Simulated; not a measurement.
# Simulated STM of Cu(100)-(3x1)-S, hollow site, part 2 of 3

Wanted: filled- and empty-state images of Cu(100)-(3x1)-S, hollow site.

Plane-wave DFT, PBE-D3(BJ), built-in PAW (the session's first sound run).

So far, work function, upper face (eV): step 2 (relaxing the slab) 4.89.

## 3. Band densities for the images

This step: plane-wave DFT, PBE-D3(BJ), built-in PAW; Tersoff-Hamann images.

In the Tersoff-Hamann model the current follows the density of the states between the Fermi level and the bias, at the tip's place. That density is a faint tail, so the mesh is dense, empty bands are added and converged tightly, and narrow windows give the spectrum.

Contents of input.yaml:

```yaml
crystal:
  lattice:
    - [7.6579664403, 0.0, 0.0]
    - [0.0, 2.5526554801, 0.0]
    - [0.0, 0.0, 24.0223428384]
  atoms:
    - { symbol: Cu, position: [0.1666666667, 0.5, 0.3538372613] }
    - { symbol: Cu, position: [0.5000000017, 0.5, 0.3538372613] }
    - { symbol: Cu, position: [0.8333333317, 0.5, 0.3538372613] }
    - { symbol: Cu, position: [1.7e-09, 0.0, 0.4289756444] }
    - { symbol: Cu, position: [0.3333333317, 0.0, 0.4289756444] }
    - { symbol: Cu, position: [0.6666666667, 0.0, 0.4289756444] }
    - { symbol: Cu, position: [0.1666666667, 0.5, 0.5023134864] }
    - { symbol: Cu, position: [0.4964895829, 0.5, 0.503209215] }
    - { symbol: Cu, position: [0.8368437505, 0.5, 0.503209215] }
    - { symbol: Cu, position: [-0.0088910465, 0.0, 0.5794286215] }
    - { symbol: Cu, position: [0.3422243798, 0.0, 0.5794286215] }
    - { symbol: Cu, position: [0.6666666667, 0.0, 0.5736992274] }
    - { symbol: S, position: [0.1666666667, 0.5, 0.6401273228] }
kpoints:
  mp_grid: { grid: [8, 24, 1] }
hamiltonian:
  xc: pbe
  dispersion: d3bj
scf:
  occupations: { method: fermi_dirac, width: 0.05 }
  convergence: { dr2_threshold: 1.0e-09 }
  n_extra_bands: 26
efield:
  axis: 3
  dipole_correction: true
  ramp_position: 0.97
  ramp_width: 0.06
output:
  band_densities:
    - { e_range: [-0.05, 0] }
    - { e_range: [-0.4, 0] }
    - { e_range: [-1.2, 0] }
    - { e_range: [0, 0.05] }
    - { e_range: [0, 0.4] }
    - { e_range: [0, 1.2] }
    - { e_range: [-2.0, -1.8] }
    - { e_range: [-1.8, -1.6] }
    - { e_range: [-1.6, -1.4] }
    - { e_range: [-1.4, -1.2] }
    - { e_range: [-1.2, -1.0] }
    - { e_range: [-1.0, -0.8] }
    - { e_range: [-0.8, -0.6] }
    - { e_range: [-0.6, -0.4] }
    - { e_range: [-0.4, -0.2] }
    - { e_range: [-0.2, 0.0] }
    - { e_range: [0.0, 0.2] }
    - { e_range: [0.2, 0.4] }
    - { e_range: [0.4, 0.6] }
    - { e_range: [0.6, 0.8] }
    - { e_range: [0.8, 1.0] }
    - { e_range: [1.0, 1.2] }
    - { e_range: [1.2, 1.4] }
    - { e_range: [1.4, 1.6] }
    - { e_range: [1.6, 1.8] }
    - { e_range: [1.8, 2.0] }
  band_residual_tolerance: 0.0001
  dos: { projected: true, e_range: [-5, 4] }
  write_potential: true
  write_density: true
  volumetric_format: npy
```

The run is started by

```
dft run input.yaml --threads 8 --pin off --max-ram 12288MiB --backend cpu --events-out ev --progress --plain --runs-dir out
```

Numbers of over 12 decimals in the logs are rounded to 6 here.

The log of the run:

```text
[...]
Crystal: 13 atoms, lattice volume = 469.592 Å³
Basis set: ecut = 420 eV, 9233 PW (Γ)
Bands: 143, of which v1, the nominal top of the filled ones, is band 117 counted from 1 (116 counted from 0)
Symmetry: 4 space group operations
[...]
k-points: 65 of 192
[...]
SCF iter   1: F=—  HF=-80406.774096 eV  |F-HF|=—  |Δ(HF+E_count)|=         —  Δρ=2.43e-3  dr2=8.65e-2  ethr=1.77e-3  p=-0.022 e·Å  D=-8.62e-3 V/Å  ΔV_dip=0.21 eV  dr2_dipole=3.00e-3  V_vac-E_F(+/−)=4.68/4.48 eV  ⟨swp⟩=7.8  Hψ=40981  notcnv=0  defer=705
[...]
SCF iter  14: F=-80406.783268 eV  HF=-80406.783268 eV  |F-HF|=2.90e-9  |Δ(HF+E_count)|=  7.42e-10  Δρ=2.22e-7  dr2=2.85e-10  ethr=1.00e-12  p=-0.041 e·Å  D=-1.56e-2 V/Å  ΔV_dip=0.38 eV  dr2_dipole=5.14e-12  V_vac-E_F(+/−)=4.94/4.57 eV  ⟨swp⟩=20.6  Hψ=45295  notcnv=0
SCF 1 converged in 14 iterations: F = -80406.783268 eV  dr2 = 2.85e-10
[...]
SCF converged after 14 iterations
Free energy (F): -80406.783268 eV
[...]
Internal energy: -80406.748923 eV  (E = F + TS)
E sigma→0 (E₀):  -80406.766096 eV
Entropy (-TS):   -0.034346 eV (-2.642 meV/atom)
Fermi energy:    2.254503 eV
Dipole field:    D = -0.015634 V/Å  (p = -0.040572 e·Å, saw-weighted, corrected)
Work function:   Φ+ = 4.9423 eV   Φ− = 4.5667 eV
[...]
--- Band table (eV; the first three rows and the last of 65) ---
  k-point 0: bands = [... 113 lower, 0.7571, 0.8144, 0.8159, 0.8251, 1.0835, 1.8180, 2.2425, 3.0878, ... 22 higher]
  k-point 1: bands = [... 113 lower, 0.7643, 0.7916, 0.8059, 0.8402, 1.1619, 1.8925, 2.3090, 3.1673, ... 22 higher]
  k-point 2: bands = [... 113 lower, 0.7573, 0.7751, 0.8198, 0.9208, 1.3508, 2.0913, 2.4931, 3.3831, ... 22 higher]
  k-point 64: bands = [... 113 lower, 2.4474, 2.5532, 2.5867, 3.2434, 3.2582, 3.6210, 4.6088, 4.8973, ... 22 higher]
--- Band densities, each state counted as filled ---
  window                                       electrons  max residual (eV)  cut levels
  e_range: [-0.05, 0]                           0.218750             3.6e-6           0
  e_range: [-0.4, 0]                            1.802083             3.6e-6           0
  e_range: [-1.2, 0]                            6.427083             3.6e-6           0
  e_range: [0, 0.05]                            0.187500             3.6e-6           0
  e_range: [0, 0.4]                             1.510417             1.5e-5           0
  e_range: [0, 1.2]                             4.479167             2.7e-5           0
  e_range: [-2, -1.8]                          10.135417             1.5e-6           0
  e_range: [-1.8, -1.6]                        10.958333             1.7e-6           0
  e_range: [-1.6, -1.4]                         9.000000             1.9e-6           0
  e_range: [-1.4, -1.2]                         2.062500             1.5e-6           0
  e_range: [-1.2, -1]                           1.500000             1.4e-6           0
  e_range: [-1, -0.8]                           1.239583             1.9e-6           0
  e_range: [-0.8, -0.6]                         0.895833             1.7e-6           0
  e_range: [-0.6, -0.4]                         0.989583             2.1e-6           0
  e_range: [-0.4, -0.2]                         1.041667             2.4e-6           0
  e_range: [-0.2, 0]                            0.760417             3.6e-6           0
  e_range: [0, 0.2]                             0.791667             1.5e-5           0
  e_range: [0.2, 0.4]                           0.718750             1.5e-5           0
  e_range: [0.4, 0.6]                           0.916667             2.3e-5           0
  e_range: [0.6, 0.8]                           0.604167             2.7e-5           0
  e_range: [0.8, 1]                             0.781250             2.1e-5           0
  e_range: [1, 1.2]                             0.666667             1.9e-5           0
  e_range: [1.2, 1.4]                           0.947917             2.1e-5           0
  e_range: [1.4, 1.6]                           0.656250             2.0e-5           0
  e_range: [1.6, 1.8]                           0.864583             1.8e-5           0
  e_range: [1.8, 2]                             0.687500             2.7e-5           0
```

It took 2.1 min on 8 threads of Arm Neoverse V2, shared host; peak memory 5.7 GiB.

In the SCF lines HF is the Harris–Foulkes energy and dr2 the Hartree energy of the density residual, in eV; the loop may stop once dr2 is under the threshold and the program's other checks hold. Hψ counts applications of the Hamiltonian.

This step gave:

```yaml
energy_at_zero_smearing: -80406.7661 eV
work_function_upper_face: 4.942 eV
work_function_lower_face: 4.567 eV
dipole_along_the_normal: -0.04057 e·Å
decay_constant_at_minus_0p05_v: 1.287 Å⁻¹
decay_constant_at_minus_0p4_v: 1.307 Å⁻¹
decay_constant_at_minus_1p2_v: 1.352 Å⁻¹
decay_constant_at_plus_0p05_v: 1.234 Å⁻¹
decay_constant_at_plus_0p4_v: 1.261 Å⁻¹
decay_constant_at_plus_1p2_v: 1.185 Å⁻¹
step_between_the_vacuum_levels: 0.3756 eV
```

Tip height over the top atom over a1 and a2. Constant current at the density 1.454e-07 e/Å^3, sample bias +0.05 V.

Ten even steps from '0' (3.35 Å) to '9' (4.32 Å):
```
789999998765421000000012456
789999998765421000000012456
789999998765421000000012456
789999998765421000000012456
789999998765421000000012456
789999998765421000000012456
789999998765421000000012456
789999998765421000000012456
789999998765421000000012456
789999998765421000000012456
789999998765421000000012456
789999998765421000000012456
789999998765421000000012456
789999998765421000000012456
789999998765421000000012456
789999998765421000000012456
789999998765421000000012456
789999998765421000000012456
```
Columns: a1 from 0 to 0.963; rows upwards: a2 from 0 to 0.944.

Tip height over the top atom over a1 and a2. Constant current at the density 5.412e-06 e/Å^3, sample bias -0.05 V.

Values in Å, 12 rows by 16 columns, each cell a mean:
```
2.57 2.72 2.79 2.79 2.71 2.55 2.32 2.08 1.97 1.96 1.97 1.97 1.96 1.97 2.10 2.33
2.59 2.73 2.80 2.80 2.72 2.57 2.33 2.09 1.97 1.96 1.97 1.97 1.96 1.97 2.11 2.34
2.62 2.76 2.83 2.83 2.75 2.60 2.36 2.11 1.97 1.95 1.97 1.96 1.95 1.98 2.13 2.37
2.64 2.78 2.85 2.85 2.77 2.62 2.38 2.12 1.97 1.95 1.96 1.96 1.95 1.98 2.14 2.40
2.66 2.80 2.87 2.87 2.79 2.64 2.40 2.14 1.98 1.94 1.96 1.96 1.94 1.98 2.16 2.42
2.67 2.80 2.87 2.87 2.79 2.65 2.41 2.14 1.98 1.94 1.95 1.95 1.94 1.98 2.16 2.42
2.66 2.80 2.87 2.87 2.79 2.64 2.41 2.14 1.98 1.94 1.96 1.95 1.94 1.98 2.16 2.42
2.65 2.79 2.86 2.86 2.78 2.63 2.39 2.13 1.98 1.95 1.96 1.96 1.95 1.98 2.15 2.41
2.62 2.76 2.84 2.83 2.75 2.61 2.37 2.11 1.97 1.95 1.96 1.96 1.95 1.98 2.13 2.38
2.60 2.74 2.81 2.81 2.73 2.58 2.34 2.10 1.97 1.95 1.97 1.97 1.95 1.97 2.12 2.36
2.58 2.72 2.79 2.79 2.71 2.56 2.32 2.08 1.97 1.96 1.97 1.97 1.96 1.97 2.10 2.33
2.57 2.71 2.78 2.78 2.70 2.55 2.31 2.08 1.97 1.96 1.97 1.97 1.96 1.97 2.09 2.32
```
Columns: a1 from 0 to 0.963; rows upwards: a2 from 0 to 0.944.

Tip height over the top atom over a1 and a2. Constant current at the density 1.132e-07 e/Å^3, sample bias -0.05 V.

Values in Å, 12 rows by 16 columns, each cell a mean:
```
4.10 4.18 4.22 4.22 4.17 4.09 3.96 3.83 3.73 3.67 3.64 3.65 3.67 3.74 3.84 3.97
4.10 4.18 4.23 4.23 4.18 4.09 3.97 3.83 3.73 3.67 3.64 3.64 3.67 3.74 3.85 3.97
4.11 4.19 4.23 4.23 4.19 4.10 3.97 3.84 3.73 3.67 3.64 3.64 3.67 3.74 3.85 3.98
4.12 4.20 4.24 4.24 4.19 4.11 3.98 3.84 3.73 3.67 3.64 3.64 3.67 3.74 3.85 3.99
4.12 4.20 4.24 4.24 4.20 4.11 3.99 3.85 3.74 3.67 3.64 3.64 3.67 3.74 3.86 3.99
4.12 4.20 4.25 4.25 4.20 4.11 3.99 3.85 3.74 3.67 3.64 3.64 3.67 3.74 3.86 3.99
4.12 4.20 4.25 4.24 4.20 4.11 3.99 3.85 3.74 3.67 3.64 3.64 3.67 3.74 3.86 3.99
4.12 4.20 4.24 4.24 4.19 4.11 3.98 3.84 3.73 3.67 3.64 3.64 3.67 3.74 3.86 3.99
4.11 4.19 4.23 4.23 4.19 4.10 3.98 3.84 3.73 3.67 3.64 3.64 3.67 3.74 3.85 3.98
4.11 4.19 4.23 4.23 4.18 4.10 3.97 3.84 3.73 3.67 3.64 3.64 3.67 3.74 3.85 3.98
4.10 4.18 4.22 4.22 4.17 4.09 3.97 3.83 3.73 3.67 3.64 3.65 3.67 3.74 3.84 3.97
4.10 4.18 4.22 4.22 4.17 4.09 3.96 3.83 3.73 3.67 3.64 3.65 3.67 3.74 3.84 3.97
```
Columns: a1 from 0 to 0.963; rows upwards: a2 from 0 to 0.944.

Tip height over the top atom over a1 and a2. Constant current at the density 2.332e-06 e/Å^3, sample bias -1.2 V.

Ten even steps from '_' (3.19 Å) to '@' (4.34 Å):
```
##%%@@@@@@@@@@@@%%####++==--..______________..--==++##
##%%@@@@@@@@@@@@%%####++==--..______________..--==++##
%%%%@@@@@@@@@@@@%%%%##++==--..______________..--==++##
%%%%@@@@@@@@@@@@%%%%##**==--..______________..--==**##
%%%%@@@@@@@@@@@@%%%%##**==--..______________..--==**##
%%%%@@@@@@@@@@@@%%%%##**==--::______________::--==**##
%%%%@@@@@@@@@@@@%%%%##**==--::______________::--==**##
%%%%@@@@@@@@@@@@%%%%##**==--::..__________..::--==**##
%%%%@@@@@@@@@@@@%%%%##**==--::..__________..::--==**##
%%%%@@@@@@@@@@@@%%%%##**==--::..__________..::--==**##
%%%%@@@@@@@@@@@@%%%%##**==--::______________::--==**##
%%%%@@@@@@@@@@@@%%%%##**==--::______________::--==**##
%%%%@@@@@@@@@@@@%%%%##**==--..______________..--==**##
%%%%@@@@@@@@@@@@%%%%##**==--..______________..--==**##
%%%%@@@@@@@@@@@@%%%%##++==--..______________..--==++##
##%%@@@@@@@@@@@@%%####++==--..______________..--==++##
##%%@@@@@@@@@@@@%%####++==--..______________..--==++##
##%%@@@@@@@@@@@@%%####++==--..______________..--==++##
```
Columns: a1 from 0 to 0.963; rows upwards: a2 from 0 to 0.944.

Density over a1 and a2. Constant height 4 Å over the top atom, sample bias +0.4 V.

Values in units of 1e-6 e/Å³, 12 rows by 16 columns, each cell a mean:
```
1.2 1.6 1.8 1.8 1.5 1.1 0.7 0.5 0.4 0.3 0.3 0.3 0.3 0.4 0.5 0.7
1.2 1.6 1.9 1.9 1.6 1.1 0.7 0.5 0.4 0.3 0.3 0.3 0.3 0.4 0.5 0.8
1.2 1.6 1.9 1.9 1.6 1.2 0.7 0.5 0.4 0.3 0.3 0.3 0.3 0.4 0.5 0.8
1.2 1.7 1.9 1.9 1.6 1.2 0.8 0.5 0.4 0.3 0.3 0.3 0.3 0.4 0.5 0.8
1.2 1.7 2.0 2.0 1.6 1.2 0.8 0.5 0.4 0.3 0.3 0.3 0.3 0.4 0.5 0.8
1.2 1.7 2.0 2.0 1.6 1.2 0.8 0.5 0.4 0.3 0.3 0.3 0.3 0.4 0.5 0.8
1.2 1.7 2.0 2.0 1.6 1.2 0.8 0.5 0.4 0.3 0.3 0.3 0.3 0.4 0.5 0.8
1.2 1.7 2.0 1.9 1.6 1.2 0.8 0.5 0.4 0.3 0.3 0.3 0.3 0.4 0.5 0.8
1.2 1.6 1.9 1.9 1.6 1.2 0.8 0.5 0.4 0.3 0.3 0.3 0.3 0.4 0.5 0.8
1.2 1.6 1.9 1.9 1.6 1.2 0.7 0.5 0.4 0.3 0.3 0.3 0.3 0.4 0.5 0.8
1.2 1.6 1.8 1.8 1.5 1.1 0.7 0.5 0.4 0.3 0.3 0.3 0.3 0.4 0.5 0.7
1.2 1.6 1.8 1.8 1.5 1.1 0.7 0.5 0.4 0.3 0.3 0.3 0.3 0.4 0.5 0.7
```
Columns: a1 from 0 to 0.963; rows upwards: a2 from 0 to 0.944.

Local density of states 4 A over the top atom against energy, zero at the Fermi level; values in e/(Å³ eV):

```tsv
energy (eV)	mean over the cell	over S (atom 13)	over Cu (atom 10)
-1.90	8.1e-7	2.2e-6	1.0e-6
-1.70	8.9e-7	2.1e-6	1.1e-6
-1.50	9.6e-7	2.3e-6	1.3e-6
-1.30	9.1e-7	2.2e-6	1.2e-6
-1.10	1.7e-6	4.5e-6	2.2e-6
-0.90	2.1e-6	5.6e-6	2.9e-6
-0.70	1.5e-6	3.9e-6	2.0e-6
-0.50	1.8e-6	4.9e-6	2.2e-6
-0.30	3.0e-6	7.8e-6	3.9e-6
-0.10	1.6e-6	4.0e-6	2.0e-6
-0.03	2.3e-6	4.6e-6	2.7e-6
0.03	2.9e-6	6.7e-6	3.9e-6
0.10	2.1e-6	5.0e-6	2.5e-6
0.30	2.2e-6	5.2e-6	2.7e-6
0.50	2.7e-6	6.1e-6	3.6e-6
0.70	2.1e-6	5.1e-6	2.6e-6
0.90	4.4e-6	9.9e-6	5.3e-6
1.10	4.8e-6	1.2e-5	6.0e-6
1.30	6.6e-6	1.5e-5	8.4e-6
1.50	3.8e-6	9.7e-6	4.6e-6
1.70	1.1e-5	1.1e-5	9.5e-6
1.90	1.4e-5	2.2e-5	1.5e-5
```

States from -1.2 to 0 eV. The planar mean of the window's density by height over the top atom:

```tsv
height over the top atom (Å)	planar mean of the window's density (e/Å³)
1.50	0.00208
1.75	0.00106
2.00	5.4e-4
2.25	2.7e-4
2.50	1.4e-4
2.75	7.0e-5
3.00	3.5e-5
3.25	1.8e-5
3.50	9.1e-6
3.75	4.6e-6
4.00	2.3e-6
4.25	1.2e-6
4.50	6.1e-7
4.75	3.1e-7
5.00	1.6e-7
5.25	8.2e-8
5.50	4.2e-8
5.75	2.2e-8
6.00	1.1e-8
6.25	6.0e-9
6.50	3.2e-9
6.75	1.7e-9
7.00	9.3e-10
```

Projected DOS per atom over height of the atomic layer and energy from the Fermi level. Layers: Cu3 Cu3 Cu3 Cu3 S from below.

Values in states/eV, 22 rows by 5 columns, each cell a mean:
```
0.25 0.13 0.11 0.16 0.09
0.22 0.11 0.11 0.16 0.29
0.09 0.08 0.12 0.12 0.46
0.08 0.09 0.10 0.11 0.30
0.10 0.11 0.13 0.12 0.28
0.14 0.16 0.15 0.16 0.22
0.16 0.17 0.17 0.17 0.40
0.19 0.20 0.18 0.18 0.22
0.22 0.22 0.19 0.21 0.47
0.27 0.26 0.21 0.23 0.28
0.31 0.27 0.24 0.33 0.57
0.36 0.31 0.30 0.39 0.72
0.83 0.43 0.51 0.60 0.77
5.26 3.38 3.03 2.85 0.51
5.23 3.14 3.60 3.48 0.37
4.80 3.04 2.94 4.24 0.49
3.27 3.31 3.44 3.72 0.54
2.05 2.85 2.95 2.78 0.48
1.51 2.32 2.16 2.49 0.67
1.08 2.96 2.58 1.61 0.74
0.63 1.64 1.67 1.23 0.96
0.43 1.07 1.09 0.70 0.93
```
Columns: height of the atomic layer (Å) from 8.5 to 15.4 (not evenly spaced); rows upwards: energy from the Fermi level (eV) from -4.97 to 3.92.

Band density in the ca plane at fractional y = 0.500, with atoms of Cu and S within 0.2 Å of it.

Ten steps, logarithmic in the rise over the least value, from '0' (0.00 × 1e-2 Å⁻³) to '9' (2.34 × 1e-2 Å⁻³), each cell a mean:
```
12344332111222211111111111100000000000000000
12344422111233443222222110000000000000000000
12456863112334797323322110000000000000000000
12446973112334897333333210000000000000000000
12344652222333565334443211000000000000000000
12233333333322222334443321000000000000000000
11234443333322222344444321000000000000000000
12233433333322222344443321000000000000000000
12333432223333333334443211000000000000000000
12345863222334787333333210000000000000000000
12456973112334897333332210000000000000000000
12445642111234675322222110000000000000000000
12344322111223322211111111000000000000000000
12344432211122221111111222110000000000000000
12344443211111122110002444321000000000000000
12344343211012334210025665431000000000000000
12345753210013676321146645431000000000000000
12445763210013786321146635431000000000000000
12344543210012555310135665431000000000000000
12344343211111122210013555421000000000000000
12344433211112221110001333210000000000000000
```
Columns run along c (16.0 Å, from fractional 0.28 to 0.94 of the cell), rows up along a (7.7 Å). Atoms in or near the plane, at fractional coordinates: Cu at (0.35, 0.17), Cu at (0.35, 0.50), Cu at (0.35, 0.83), Cu at (0.50, 0.17), Cu at (0.50, 0.50), Cu at (0.50, 0.84), S at (0.64, 0.17).

Band density in the ca plane at fractional y = 0.500, with atoms of Cu and S within 0.2 Å of it.

Values in Å⁻³, 11 rows by 16 columns, each cell a mean:
```
0.00 0.01 0.01 0.00 0.01 0.01 0.00 0.00 0.00 0.00 0.00 0.00 0.00 0.00 0.00 0.00
0.00 0.04 0.05 0.00 0.01 0.10 0.01 0.00 0.00 0.00 0.00 0.00 0.00 0.00 0.00 0.00
0.00 0.02 0.02 0.00 0.01 0.02 0.01 0.01 0.00 0.00 0.00 0.00 0.00 0.00 0.00 0.00
0.00 0.01 0.01 0.00 0.01 0.01 0.00 0.01 0.00 0.00 0.00 0.00 0.00 0.00 0.00 0.00
0.00 0.01 0.01 0.00 0.01 0.02 0.01 0.01 0.00 0.00 0.00 0.00 0.00 0.00 0.00 0.00
0.00 0.04 0.05 0.00 0.01 0.11 0.01 0.00 0.00 0.00 0.00 0.00 0.00 0.00 0.00 0.00
0.00 0.01 0.01 0.00 0.01 0.01 0.00 0.00 0.00 0.00 0.00 0.00 0.00 0.00 0.00 0.00
0.00 0.01 0.01 0.00 0.01 0.01 0.00 0.00 0.01 0.01 0.00 0.00 0.00 0.00 0.00 0.00
0.00 0.03 0.03 0.00 0.01 0.05 0.01 0.01 0.03 0.02 0.00 0.00 0.00 0.00 0.00 0.00
0.00 0.03 0.03 0.00 0.01 0.05 0.01 0.01 0.03 0.02 0.00 0.00 0.00 0.00 0.00 0.00
0.00 0.01 0.01 0.00 0.01 0.01 0.00 0.00 0.01 0.01 0.00 0.00 0.00 0.00 0.00 0.00
```
Columns run along c (16.0 Å, from fractional 0.28 to 0.94 of the cell), rows up along a (7.7 Å). Atoms in or near the plane, at fractional coordinates: Cu at (0.35, 0.17), Cu at (0.35, 0.50), Cu at (0.35, 0.83), Cu at (0.50, 0.17), Cu at (0.50, 0.50), Cu at (0.50, 0.84), S at (0.64, 0.17).

Band density in the ca plane at fractional y = 0.500, with atoms of Cu and S within 0.2 Å of it.

Values in units of 1e-1 Å⁻³, 11 rows by 16 columns, each cell a mean:
```
0.1 0.3 0.3 0.1 0.1 0.4 0.2 0.1 0.1 0.0 0.0 0.0 0.0 0.0 0.0 0.0
0.1 2.1 2.7 0.1 0.2 4.4 0.4 0.1 0.1 0.0 0.0 0.0 0.0 0.0 0.0 0.0
0.1 0.8 0.8 0.1 0.2 1.0 0.2 0.1 0.1 0.0 0.0 0.0 0.0 0.0 0.0 0.0
0.1 0.2 0.2 0.1 0.2 0.2 0.1 0.2 0.1 0.0 0.0 0.0 0.0 0.0 0.0 0.0
0.1 0.7 0.7 0.1 0.2 0.9 0.2 0.1 0.1 0.0 0.0 0.0 0.0 0.0 0.0 0.0
0.1 2.1 2.7 0.1 0.2 4.5 0.4 0.1 0.1 0.0 0.0 0.0 0.0 0.0 0.0 0.0
0.1 0.4 0.3 0.1 0.1 0.4 0.2 0.1 0.1 0.0 0.0 0.0 0.0 0.0 0.0 0.0
0.1 0.2 0.2 0.1 0.1 0.2 0.1 0.1 0.4 0.3 0.0 0.0 0.0 0.0 0.0 0.0
0.1 1.3 1.6 0.1 0.2 2.4 0.3 0.2 1.1 0.8 0.1 0.0 0.0 0.0 0.0 0.0
0.1 1.4 1.7 0.1 0.2 2.6 0.3 0.2 1.1 0.8 0.1 0.0 0.0 0.0 0.0 0.0
0.1 0.2 0.2 0.1 0.1 0.2 0.1 0.1 0.5 0.4 0.0 0.0 0.0 0.0 0.0 0.0
```
Columns run along c (16.0 Å, from fractional 0.28 to 0.94 of the cell), rows up along a (7.7 Å). Atoms in or near the plane, at fractional coordinates: Cu at (0.35, 0.17), Cu at (0.35, 0.50), Cu at (0.35, 0.83), Cu at (0.50, 0.17), Cu at (0.50, 0.50), Cu at (0.50, 0.84), S at (0.64, 0.17).

By hand: a state at energy E under a flat barrier decays with κ = 0.512 √(barrier in eV) Å⁻¹. For the window at +0.05 V the mean barrier is 4.94 − (+0.03) = 4.92 eV, so κ = 1.14 Å⁻¹ for states at the zone centre; the fit gives 1.23 Å⁻¹. It is larger, as for states with momentum along the surface, which decay faster.

Over the biases and setpoints the corrugation runs from 0.62 to 1.4 Å.

(Part 2 of 3 ends here.)

[Logs are printed without paths, hosts, clocks, repeated set-up lines and the standing remarks that a program may print on its own settings, such as how far it seeks lower states.]

[Hosts, paths, dates, database ids (printed as entryN), source tags and the programs' standing remarks are cut or masked in the printed files.]
